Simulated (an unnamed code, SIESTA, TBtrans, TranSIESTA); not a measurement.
# Green-function transport: Ir(111) with the stacking steps - - -, part 3 of 4

A study of how the conductance of Ir(111) with the stacking steps - - - changes with the level of theory. The current runs along the third cell vector; the first and last atoms are layers of the leads.

SIESTA 5.4.2, TranSIESTA 5.4.2, TBtrans 5.4.2 and the unnamed code; PBE, numerical atomic orbitals (DZP), PseudoDojo norm-conserving files converted to PSML; other levels are named step by step (the session's first sound run).

So far, transmission at the Fermi level: step 4 (transmission at zero bias, case PBE, DZP) 1.30; step 5 (unnamed code, PBE, case plane waves) 1.25. Also open channels of the lead: step 4 1.69.

## (6) The junction at zero bias, case functional LDA

This step: LDA, numerical atomic orbitals (DZP), PseudoDojo norm-conserving files converted to PSML; open system by non-equilibrium Green functions (TranSIESTA 5.4.2).

Changed here: functional LDA. The functional moves the levels of the channel against the Fermi level. The electrode was run again at this level first.

Input file DEV.fdf:

```
SystemLabel DEV
NumberOfAtoms 15
NumberOfSpecies 1
%block ChemicalSpeciesLabel
  1 77 Ir
%endblock ChemicalSpeciesLabel
LatticeConstant 1.0 Ang
%block LatticeVectors
  2.736503 0.000000 0.000000
  1.368252 2.369881 0.000000
  0.000000 0.000000 33.515183
%endblock LatticeVectors
AtomicCoordinatesFormat Ang
%block AtomicCoordinatesAndAtomicSpecies
  0.000000 0.000000 1.117173 1
  1.368252 0.789960 3.351518 1
  2.736503 1.579921 5.585864 1
  0.000000 0.000000 7.820209 1
  1.368252 0.789960 10.054555 1
  2.736503 1.579921 12.288900 1
  1.368252 0.789960 14.523246 1
  0.000000 0.000000 16.757592 1
  2.736503 1.579921 18.991937 1
  0.000000 0.000000 21.226283 1
  1.368252 0.789960 23.460628 1
  2.736503 1.579921 25.694974 1
  0.000000 0.000000 27.929319 1
  1.368252 0.789960 30.163665 1
  2.736503 1.579921 32.398010 1
%endblock AtomicCoordinatesAndAtomicSpecies
XC.Functional LDA
XC.Authors PW92
PAO.BasisSize DZP
PAO.EnergyShift 0.01 Ry
PAO.SplitNorm 0.15
Mesh.Cutoff 300 Ry
ElectronicTemperature 300 K
Spin non-polarized
MaxSCFIterations 200
SCF.MustConverge true
SCF.DM.Tolerance 0.002
SCF.H.Tolerance 0.03 eV
TS.SCF.DM.Tolerance 0.0001
TS.SCF.H.Tolerance 2.205e-04 Ry
SCF.Mixer.Method Pulay
SCF.Mixer.Weight 0.05
SCF.Mixer.History 10
WriteMullikenPop 1
%block kgrid.MonkhorstPack
  10 0 0 0.0
  0 10 0 0.0
  0 0 2 0.0
%endblock kgrid.MonkhorstPack
%block TS.Elecs
  Left
  Right
%endblock TS.Elecs
%block TS.Elec.Left
  HS ELEC.TSHS
  chemical-potential Left
  semi-inf-direction -A3
  electrode-position 1
  bulk true
  Eta 0.0001 eV
  Out-of-core true
  tbt.Out-of-core false
%endblock TS.Elec.Left
%block TS.Elec.Right
  HS ELEC.TSHS
  chemical-potential Right
  semi-inf-direction +A3
  electrode-position end -1
  bulk true
  Eta 0.0001 eV
  Out-of-core true
  tbt.Out-of-core false
%endblock TS.Elec.Right
%block TS.ChemPots
  Left
  Right
%endblock TS.ChemPots
%block TS.ChemPot.Left
  mu V/2
  contour.eq
    begin
      C-Left
      T-Left
    end
%endblock TS.ChemPot.Left
%block TS.Contour.C-Left
  part circle
  from -120.0 eV + V/2 to -10 kT + V/2
  points 40
  method g-legendre
%endblock TS.Contour.C-Left
%block TS.Contour.T-Left
  part tail
  from prev to inf
  points 10
  method g-fermi
%endblock TS.Contour.T-Left
%block TS.ChemPot.Right
  mu -V/2
  contour.eq
    begin
      C-Right
      T-Right
    end
%endblock TS.ChemPot.Right
%block TS.Contour.C-Right
  part circle
  from -120.0 eV - V/2 to -10 kT - V/2
  points 40
  method g-legendre
%endblock TS.Contour.C-Right
%block TS.Contour.T-Right
  part tail
  from prev to inf
  points 10
  method g-fermi
%endblock TS.Contour.T-Right
TS.Elecs.Neglect.Principal true
TS.Contours.Eq.Pole 2.5 eV
%block TS.Contours.nEq
  neq
%endblock TS.Contours.nEq
%block TS.Contour.nEq.neq
  part line
  from -|V|/2 - 5 kT to |V|/2 + 5 kT
  delta 0.02 eV
  method mid-rule
%endblock TS.Contour.nEq.neq
Diag.ParallelOverK true
SaveElectrostaticPotential true
DM.UseSaveDM true
SolutionMethod transiesta
TS.Voltage 0 eV
TS.SCF.dQ.Converge false
TS.Contours.nEq.Eta 0.005 eV
```

Launch:

```console
$ OMP_NUM_THREADS=1 mpirun -n 4 siesta DEV.fdf > lda.scf0.out
```

Output:

```text
[...]
initatomlists: Number of atoms, orbitals, and projectors:     15   285   480
siesta: k-grid: Number of k-points = 116
ts: Voltage                                         =    0.0000 Volts
Attempting to read DM, EDM from TSDE file... Failed...
Attempting to read DM from file... Failed...
InitMesh: MESH = 30 x 30 x 360 = 324000
[...]
iscf     Eharris(eV)        E_KS(eV)     FreeEng(eV)     dDmax    Ef(eV) dHmax(eV)
[...]
ts-scf:   10   -53090.358733   -53090.358305   -53090.358305  0.000063 -2.565628  0.024340
[...]
ts-scf:   12   -53090.367100   -53090.363467   -53090.363467  0.000152 -2.565628  0.014845
ts-q:   152.426    50.427     0.574    50.426     0.574  0.729E-03
ts-scf:   13   -53090.366808   -53090.365240   -53090.365240  0.000062 -2.565628  0.001528
[...]
SCF Convergence by DM+H criterion
max |DM_out - DM_in|         :     0.0000616685
max |H_out - H_in|      (eV) :     0.0015284751
     Q(TS) - Q(dev)          :     0.0007285134
SCF cycle converged after 13 iterations
Total charge                  [Q]  :    255.00073
Excess charge                [dQ]  :  7.28513E-04
siesta:         Total =  -46905.543923
siesta:         Fermi =      -2.565628
Job completed
```

The open region is not held to a fixed charge; it ends 7.3e-4 electron over neutrality, which is small.

## (7) T(E) at 0 V, case functional LDA

This step: LDA, numerical atomic orbitals (DZP), PseudoDojo norm-conserving files converted to PSML; open system by non-equilibrium Green functions (TBtrans 5.4.2).

Input file TBT.fdf:

```
TS.Voltage 0 eV
%block TBT.k
  18 0 0 0.0
  0 18 0 0.0
  0 0 1 0.0
%endblock TBT.k
%block TBT.Contour.line
  from -1.02 eV to 1.02 eV
  delta 0.04 eV
  method mid-rule
%endblock TBT.Contour.line
TBT.T.Bulk true
TBT.DOS.Gf true
TBT.T.Eig 0
TBT.Elecs.Eta 0.0001 eV
%include DEV.fdf
```

Launch:

```console
$ OMP_NUM_THREADS=1 mpirun -n 4 tbtrans TBT.fdf > lda.tbt0.out
```

Output:

```text
[set-up: chosen lines alone; mixer, timer, moment and ruler lines and repeats of a warning are left out throughout]
                           *  WELCOME TO TBtrans  *
reinit: Reading from file TBT.fdf
reinit: System Label: DEV
tbt: Number of transport k-points = 164
tbt: Electronic temperature (reference)             =  300.0000 K
tbt: No applied bias
tbt:           >> Electrodes <<
tbt: >> Left
tbt:   Chemical shift                               =    0.000000 eV
tbt:   Electronic temperature                       =  300.000000 K
[...]
tbt:   Electronic temperature                       =  300.000000 K
tbt:   Electrode self-energy imaginary Eta          =  0.1000E-03 eV
ts:              >> TBtrans contour <<
 Left principal cell is perfect!
 Right principal cell is perfect!
Region (9): [A]-device
  [ 4 -- 12 ]
  [ 1 -- 3 ]
  [ 4 -- 5 ]
  [ 13 -- 15 ]
  [ 11 -- 12 ]
Region (5): [TRI] device region
tbt: Estimated file size of DEV.TBT.nc: 9.199 MB
[...]
Currents (ensure entire Fermi function window):
Left -> Right, V [V] / I [A]:  0.00000     V /  0.00000     A
Left -> Right, V [V] / P [W]:  0.00000     V /  0.00000     W
```

One spin. Transmission against energy, zero at the Fermi level:

energy (eV), transmission and a bar from the least value:
```
   -1.000       0.96 ######
   -0.960       0.99 #######
   -0.880       1.04 ##########
   -0.840       1.08 ###########
   -0.800       1.09 ###########
   -0.720       1.18 ###############
   -0.680       1.23 #################
   -0.640       1.29 ####################
   -0.560       1.35 ######################
   -0.520       1.21 ################
   -0.440       1.17 ###############
   -0.400       1.19 ################
   -0.360       1.19 ###############
   -0.280       1.16 ##############
   -0.240       1.15 ##############
   -0.200       1.14 ##############
   -0.120       1.14 ##############
   -0.080       1.20 ################
   -0.040       1.25 ##################
    0.000       1.30 ####################
    0.040       1.29 ####################
    0.080       1.28 ###################
    0.120       1.27 ###################
    0.200       1.36 ######################
    0.240       1.35 ######################
    0.280       1.33 #####################
    0.360       1.41 ########################
    0.400       1.40 ########################
    0.440       1.51 #############################
    0.520       1.48 ###########################
    0.560       1.42 #########################
    0.640       1.55 ##############################
    0.680       1.55 ##############################
    0.720       1.46 ###########################
    0.800       1.24 ##################
    0.840       1.15 ##############
    0.880       1.07 ##########
    0.960       0.88 ###
    1.000       0.81
```

The conductance is 1.27 G0, within 0.5 % of that of the case PBE, DZP. Per area that is a resistance of 6.6e-4 Ω µm², or 0.151 fΩ m² once the contact resistance of the lead's 1.655 channels (thermal mean) is taken off.

## (8) The junction at zero bias, case basis SZP

This step: PBE, numerical atomic orbitals (SZP), PseudoDojo norm-conserving files converted to PSML; open system by non-equilibrium Green functions (TranSIESTA 5.4.2).

Changed here: basis SZP. A smaller basis is cheaper as a rule and a larger one more complete; the conductance shows what that is worth. The electrode was run again at this level first.

DEV.fdf: that of step 6 with these lines changed.

```diff
@@ -30,5 +30,5 @@
 %endblock AtomicCoordinatesAndAtomicSpecies
-XC.Functional LDA
-XC.Authors PW92
-PAO.BasisSize DZP
+XC.Functional GGA
+XC.Authors PBE
+PAO.BasisSize SZP
 PAO.EnergyShift 0.01 Ry
```

Launch:

```console
$ OMP_NUM_THREADS=1 mpirun -n 4 siesta DEV.fdf > szp.scf0.out
```

Output:

```text
[...]
initatomlists: Number of atoms, orbitals, and projectors:     15   195   480
siesta: k-grid: Number of k-points = 116
ts: Voltage                                         =    0.0000 Volts
Attempting to read DM, EDM from TSDE file... Failed...
Attempting to read DM from file... Failed...
InitMesh: MESH = 30 x 30 x 360 = 324000
[...]
iscf     Eharris(eV)        E_KS(eV)     FreeEng(eV)     dDmax    Ef(eV) dHmax(eV)
[...]
ts-scf:   10   -53205.244539   -53205.227885   -53205.227885  0.000446 -2.054219  0.240326
[...]
ts-scf:   12   -53205.232301   -53205.225210   -53205.225210  0.000181 -2.054219  0.073886
ts-q:   152.256    50.256     0.744    50.256     0.744  0.756E-03
ts-scf:   13   -53205.221073   -53205.223824   -53205.223824  0.000088 -2.054219  0.001101
[...]
SCF Convergence by DM+H criterion
max |DM_out - DM_in|         :     0.0000876135
max |H_out - H_in|      (eV) :     0.0011008704
     Q(TS) - Q(dev)          :     0.0007564743
SCF cycle converged after 13 iterations
Total charge                  [Q]  :    255.00076
Excess charge                [dQ]  :  7.56474E-04
siesta:         Total =  -46973.341258
siesta:         Fermi =      -2.054219
Job completed
```

The open region is not held to a fixed charge; it ends 7.6e-4 electron over neutrality, which is small.

## (9) Transmission at zero bias, case basis SZP

This step: PBE, numerical atomic orbitals (SZP), PseudoDojo norm-conserving files converted to PSML; open system by non-equilibrium Green functions (TBtrans 5.4.2).

TBT.fdf is that of step 7.

Launch:

```console
$ OMP_NUM_THREADS=1 mpirun -n 4 tbtrans TBT.fdf > szp.tbt0.out
```

Output:

```text
[set-up: chosen lines alone; mixer, timer, moment and ruler lines and repeats of a warning are left out throughout]
                           *  WELCOME TO TBtrans  *
reinit: Reading from file TBT.fdf
reinit: System Label: DEV
tbt: Number of transport k-points = 164
tbt: Electronic temperature (reference)             =  300.0000 K
tbt: No applied bias
tbt:           >> Electrodes <<
tbt: >> Left
tbt:   Chemical shift                               =    0.000000 eV
tbt:   Electronic temperature                       =  300.000000 K
[...]
tbt:   Electronic temperature                       =  300.000000 K
tbt:   Electrode self-energy imaginary Eta          =  0.1000E-03 eV
ts:              >> TBtrans contour <<
 Left principal cell is perfect!
 Right principal cell is perfect!
Region (9): [A]-device
  [ 4 -- 12 ]
  [ 1 -- 3 ]
  [ 4 -- 5 ]
  [ 13 -- 15 ]
  [ 11 -- 12 ]
Region (5): [TRI] device region
tbt: Estimated file size of DEV.TBT.nc: 6.327 MB
[...]
Currents (ensure entire Fermi function window):
Left -> Right, V [V] / I [A]:  0.00000     V /  0.00000     A
Left -> Right, V [V] / P [W]:  0.00000     V /  0.00000     W
```

One spin. Table of transmission by energy, zero at the Fermi level:

```csv
energy (eV),transmission
-1.000,0.973
-0.960,0.983
-0.880,1.03
-0.840,1.05
-0.800,1.07
-0.720,1.14
-0.680,1.23
-0.640,1.27
-0.600,1.29
-0.560,1.28
-0.520,1.17
-0.440,1.16
-0.400,1.18
-0.360,1.17
-0.280,1.14
-0.240,1.12
-0.200,1.11
-0.120,1.09
-0.080,1.20
-0.040,1.23
0.000,1.29
0.040,1.28
0.080,1.27
0.120,1.28
0.200,1.35
0.240,1.32
0.280,1.35
0.360,1.37
0.400,1.43
0.440,1.43
0.480,1.48
0.520,1.44
0.560,1.33
0.640,1.53
0.680,1.54
0.720,1.51
0.800,1.23
0.840,1.19
0.880,1.09
0.960,0.857
1.000,0.791
```

The conductance is 1.26 G0, 0.67 % under that of the case PBE, DZP. Per area that is a resistance of 6.6e-4 Ω µm², or 0.157 fΩ m² once the contact resistance of the lead's 1.653 channels (thermal mean) is taken off.

## (10) The junction at zero bias, case basis TZP, energy shift 0.002 Ry

This step: PBE, numerical atomic orbitals (TZP), PseudoDojo norm-conserving files converted to PSML; open system by non-equilibrium Green functions (TranSIESTA 5.4.2).

Changed here: basis TZP, energy shift 0.002 Ry. A smaller basis is cheaper as a rule and a larger one more complete; the conductance shows what that is worth. The electrode was run again at this level first.

DEV.fdf: that of step 8 with these lines changed.

```diff
@@ -32,4 +32,4 @@
 XC.Authors PBE
-PAO.BasisSize SZP
-PAO.EnergyShift 0.01 Ry
+PAO.BasisSize TZP
+PAO.EnergyShift 0.002 Ry
 PAO.SplitNorm 0.15
@@ -64,3 +64,3 @@
   Eta 0.0001 eV
-  Out-of-core true
+  Out-of-core false
   tbt.Out-of-core false
@@ -74,3 +74,3 @@
   Eta 0.0001 eV
-  Out-of-core true
+  Out-of-core false
   tbt.Out-of-core false
```

Launch:

```console
$ OMP_NUM_THREADS=1 mpirun -n 4 siesta DEV.fdf > long.scf0.out
```

Output:

```text
[...]
initatomlists: Number of atoms, orbitals, and projectors:     15   375   480
siesta: k-grid: Number of k-points = 116
ts: Voltage                                         =    0.0000 Volts
Attempting to read DM, EDM from TSDE file... Failed...
Attempting to read DM from file... Failed...
InitMesh: MESH = 30 x 30 x 360 = 324000
[...]
iscf     Eharris(eV)        E_KS(eV)     FreeEng(eV)     dDmax    Ef(eV) dHmax(eV)
[...]
ts-scf:   19   -53200.723361   -53200.718583   -53200.718583  0.000106 -3.817535  0.003211
[...]
ts-scf:   21   -53200.724024   -53200.723431   -53200.723431  0.000121 -3.817535  0.002113
ts-q:   152.707    50.709     0.292    50.708     0.292  0.597E-03
ts-scf:   22   -53200.723501   -53200.723458   -53200.723458  0.000042 -3.817535  0.001812
[...]
SCF Convergence by DM+H criterion
max |DM_out - DM_in|         :     0.0000418978
max |H_out - H_in|      (eV) :     0.0018123983
     Q(TS) - Q(dev)          :     0.0005966194
SCF cycle converged after 22 iterations
Total charge                  [Q]  :    255.00060
Excess charge                [dQ]  :  5.96619E-04
siesta:         Total =  -46998.334549
siesta:         Fermi =      -3.817535
Job completed
```

The open region is not held to a fixed charge; it ends 6.0e-4 electron over neutrality, which is small.

## (11) T(E) at 0 V, case basis TZP, energy shift 0.002 Ry

This step: PBE, numerical atomic orbitals (TZP), PseudoDojo norm-conserving files converted to PSML; open system by non-equilibrium Green functions (TBtrans 5.4.2).

TBT.fdf is that of step 9.

Launch:

```console
$ OMP_NUM_THREADS=1 mpirun -n 4 tbtrans TBT.fdf > long.tbt0.out
```

Output:

```text
[set-up: chosen lines alone; mixer, timer, moment and ruler lines and repeats of a warning are left out throughout]
                           *  WELCOME TO TBtrans  *
reinit: Reading from file TBT.fdf
reinit: System Label: DEV
tbt: Number of transport k-points = 164
tbt: Electronic temperature (reference)             =  300.0000 K
tbt: No applied bias
tbt:           >> Electrodes <<
tbt: >> Left
tbt:   Chemical shift                               =    0.000000 eV
tbt:   Electronic temperature                       =  300.000000 K
[...]
Overlap          :  S(59,13509)|@R=2 =   0.00
 Right principal cell is extending out with 96 elements:
    Atom 1 connects with atom 3
    Orbital 9 connects with orbital 59
    Hamiltonian value: |H(9,23009)|@R=-2 =  0.396E-08 eV
    Overlap          :  S(9,23009)|@R=-2 =   0.00
Region (9): [A]-device
  [ 4 -- 12 ]
  [ 1 -- 3 ]
  [ 4 -- 7 ]
  [ 13 -- 15 ]
  [ 9 -- 12 ]
Region (3): [TRI] device region
tbt: Estimated file size of DEV.TBT.nc: 12.072 MB
[...]
Currents (ensure entire Fermi function window):
Left -> Right, V [V] / I [A]:  0.00000     V /  0.00000     A
Left -> Right, V [V] / P [W]:  0.00000     V /  0.00000     W
```

One spin. The transmission by energy, zero at the Fermi level:

```csv
energy (eV),transmission
-1.000,0.963
-0.960,0.982
-0.880,1.06
-0.840,1.09
-0.800,1.09
-0.720,1.14
-0.680,1.18
-0.640,1.27
-0.560,1.33
-0.520,1.21
-0.440,1.16
-0.400,1.16
-0.360,1.16
-0.280,1.15
-0.240,1.14
-0.200,1.12
-0.120,1.09
-0.080,1.19
-0.040,1.23
0.000,1.26
0.040,1.28
0.080,1.27
0.120,1.27
0.200,1.34
0.240,1.31
0.280,1.33
0.360,1.43
0.400,1.42
0.440,1.51
0.520,1.48
0.560,1.45
0.640,1.54
0.680,1.55
0.720,1.43
0.800,1.24
0.840,1.15
0.880,1.04
0.960,0.851
1.000,0.778
```

The conductance is 1.25 G0, 1.6 % under that of the case PBE, DZP. Per area that is a resistance of 6.7e-4 Ω µm², or 0.157 fΩ m² once the contact resistance of the lead's 1.632 channels (thermal mean) is taken off.

## (12) Self-consistent junction, 0 V, case basis SZ

This step: PBE, numerical atomic orbitals (SZ), PseudoDojo norm-conserving files converted to PSML; open system by non-equilibrium Green functions (TranSIESTA 5.4.2).

Changed here: basis SZ. A smaller basis is cheaper as a rule and a larger one more complete; the conductance shows what that is worth. The electrode was run again at this level first.

DEV.fdf: that of step 10 with these lines changed.

```diff
@@ -32,4 +32,4 @@
 XC.Authors PBE
-PAO.BasisSize TZP
-PAO.EnergyShift 0.002 Ry
+PAO.BasisSize SZ
+PAO.EnergyShift 0.01 Ry
 PAO.SplitNorm 0.15
@@ -64,3 +64,3 @@
   Eta 0.0001 eV
-  Out-of-core false
+  Out-of-core true
   tbt.Out-of-core false
@@ -74,3 +74,3 @@
   Eta 0.0001 eV
-  Out-of-core false
+  Out-of-core true
   tbt.Out-of-core false
```

Launch:

```console
$ OMP_NUM_THREADS=1 mpirun -n 4 siesta DEV.fdf > sz.scf0.out
```

Output:

```text
[...]
initatomlists: Number of atoms, orbitals, and projectors:     15   150   480
siesta: k-grid: Number of k-points = 116
ts: Voltage                                         =    0.0000 Volts
Attempting to read DM, EDM from TSDE file... Failed...
Attempting to read DM from file... Failed...
InitMesh: MESH = 30 x 30 x 360 = 324000
[...]
iscf     Eharris(eV)        E_KS(eV)     FreeEng(eV)     dDmax    Ef(eV) dHmax(eV)
[...]
ts-scf:   10   -53540.212582   -53540.195631   -53540.195631  0.000332  3.732756  0.111772
mix: Pulay -- inversion failed, > SVD [rank/size] 4 / 9
[...]
ts-scf:   12   -53540.184603   -53540.188389   -53540.188389  0.000195  3.732756  0.006548
ts-q:   152.772    50.774     0.227    50.773     0.226 -0.754E-03
ts-scf:   13   -53540.189107   -53540.188701   -53540.188701  0.000017  3.732756  0.000445
[...]
SCF Convergence by DM+H criterion
max |DM_out - DM_in|         :     0.0000167372
max |H_out - H_in|      (eV) :     0.0004447761
     Q(TS) - Q(dev)          :    -0.0007544911
SCF cycle converged after 13 iterations
Total charge                  [Q]  :    254.99925
Excess charge                [dQ]  : -7.54491E-04
siesta:         Total =  -46835.518566
siesta:         Fermi =       3.732756
Job completed
```

The open region is not held to a fixed charge; it ends 7.5e-4 electron under neutrality, which is small.

(Part 3 of 4 ends here.)

[Logs are printed without paths, hosts, clocks, repeated set-up lines and the standing remarks that a program may print on its own settings, such as how far it seeks lower states.]

[Hosts, paths, dates, database ids (printed as entryN), source tags and the programs' standing remarks are cut or masked in the printed files.]

[The hand estimate by Mott's formula is printed only where it lies within 25 % of the full integral.]
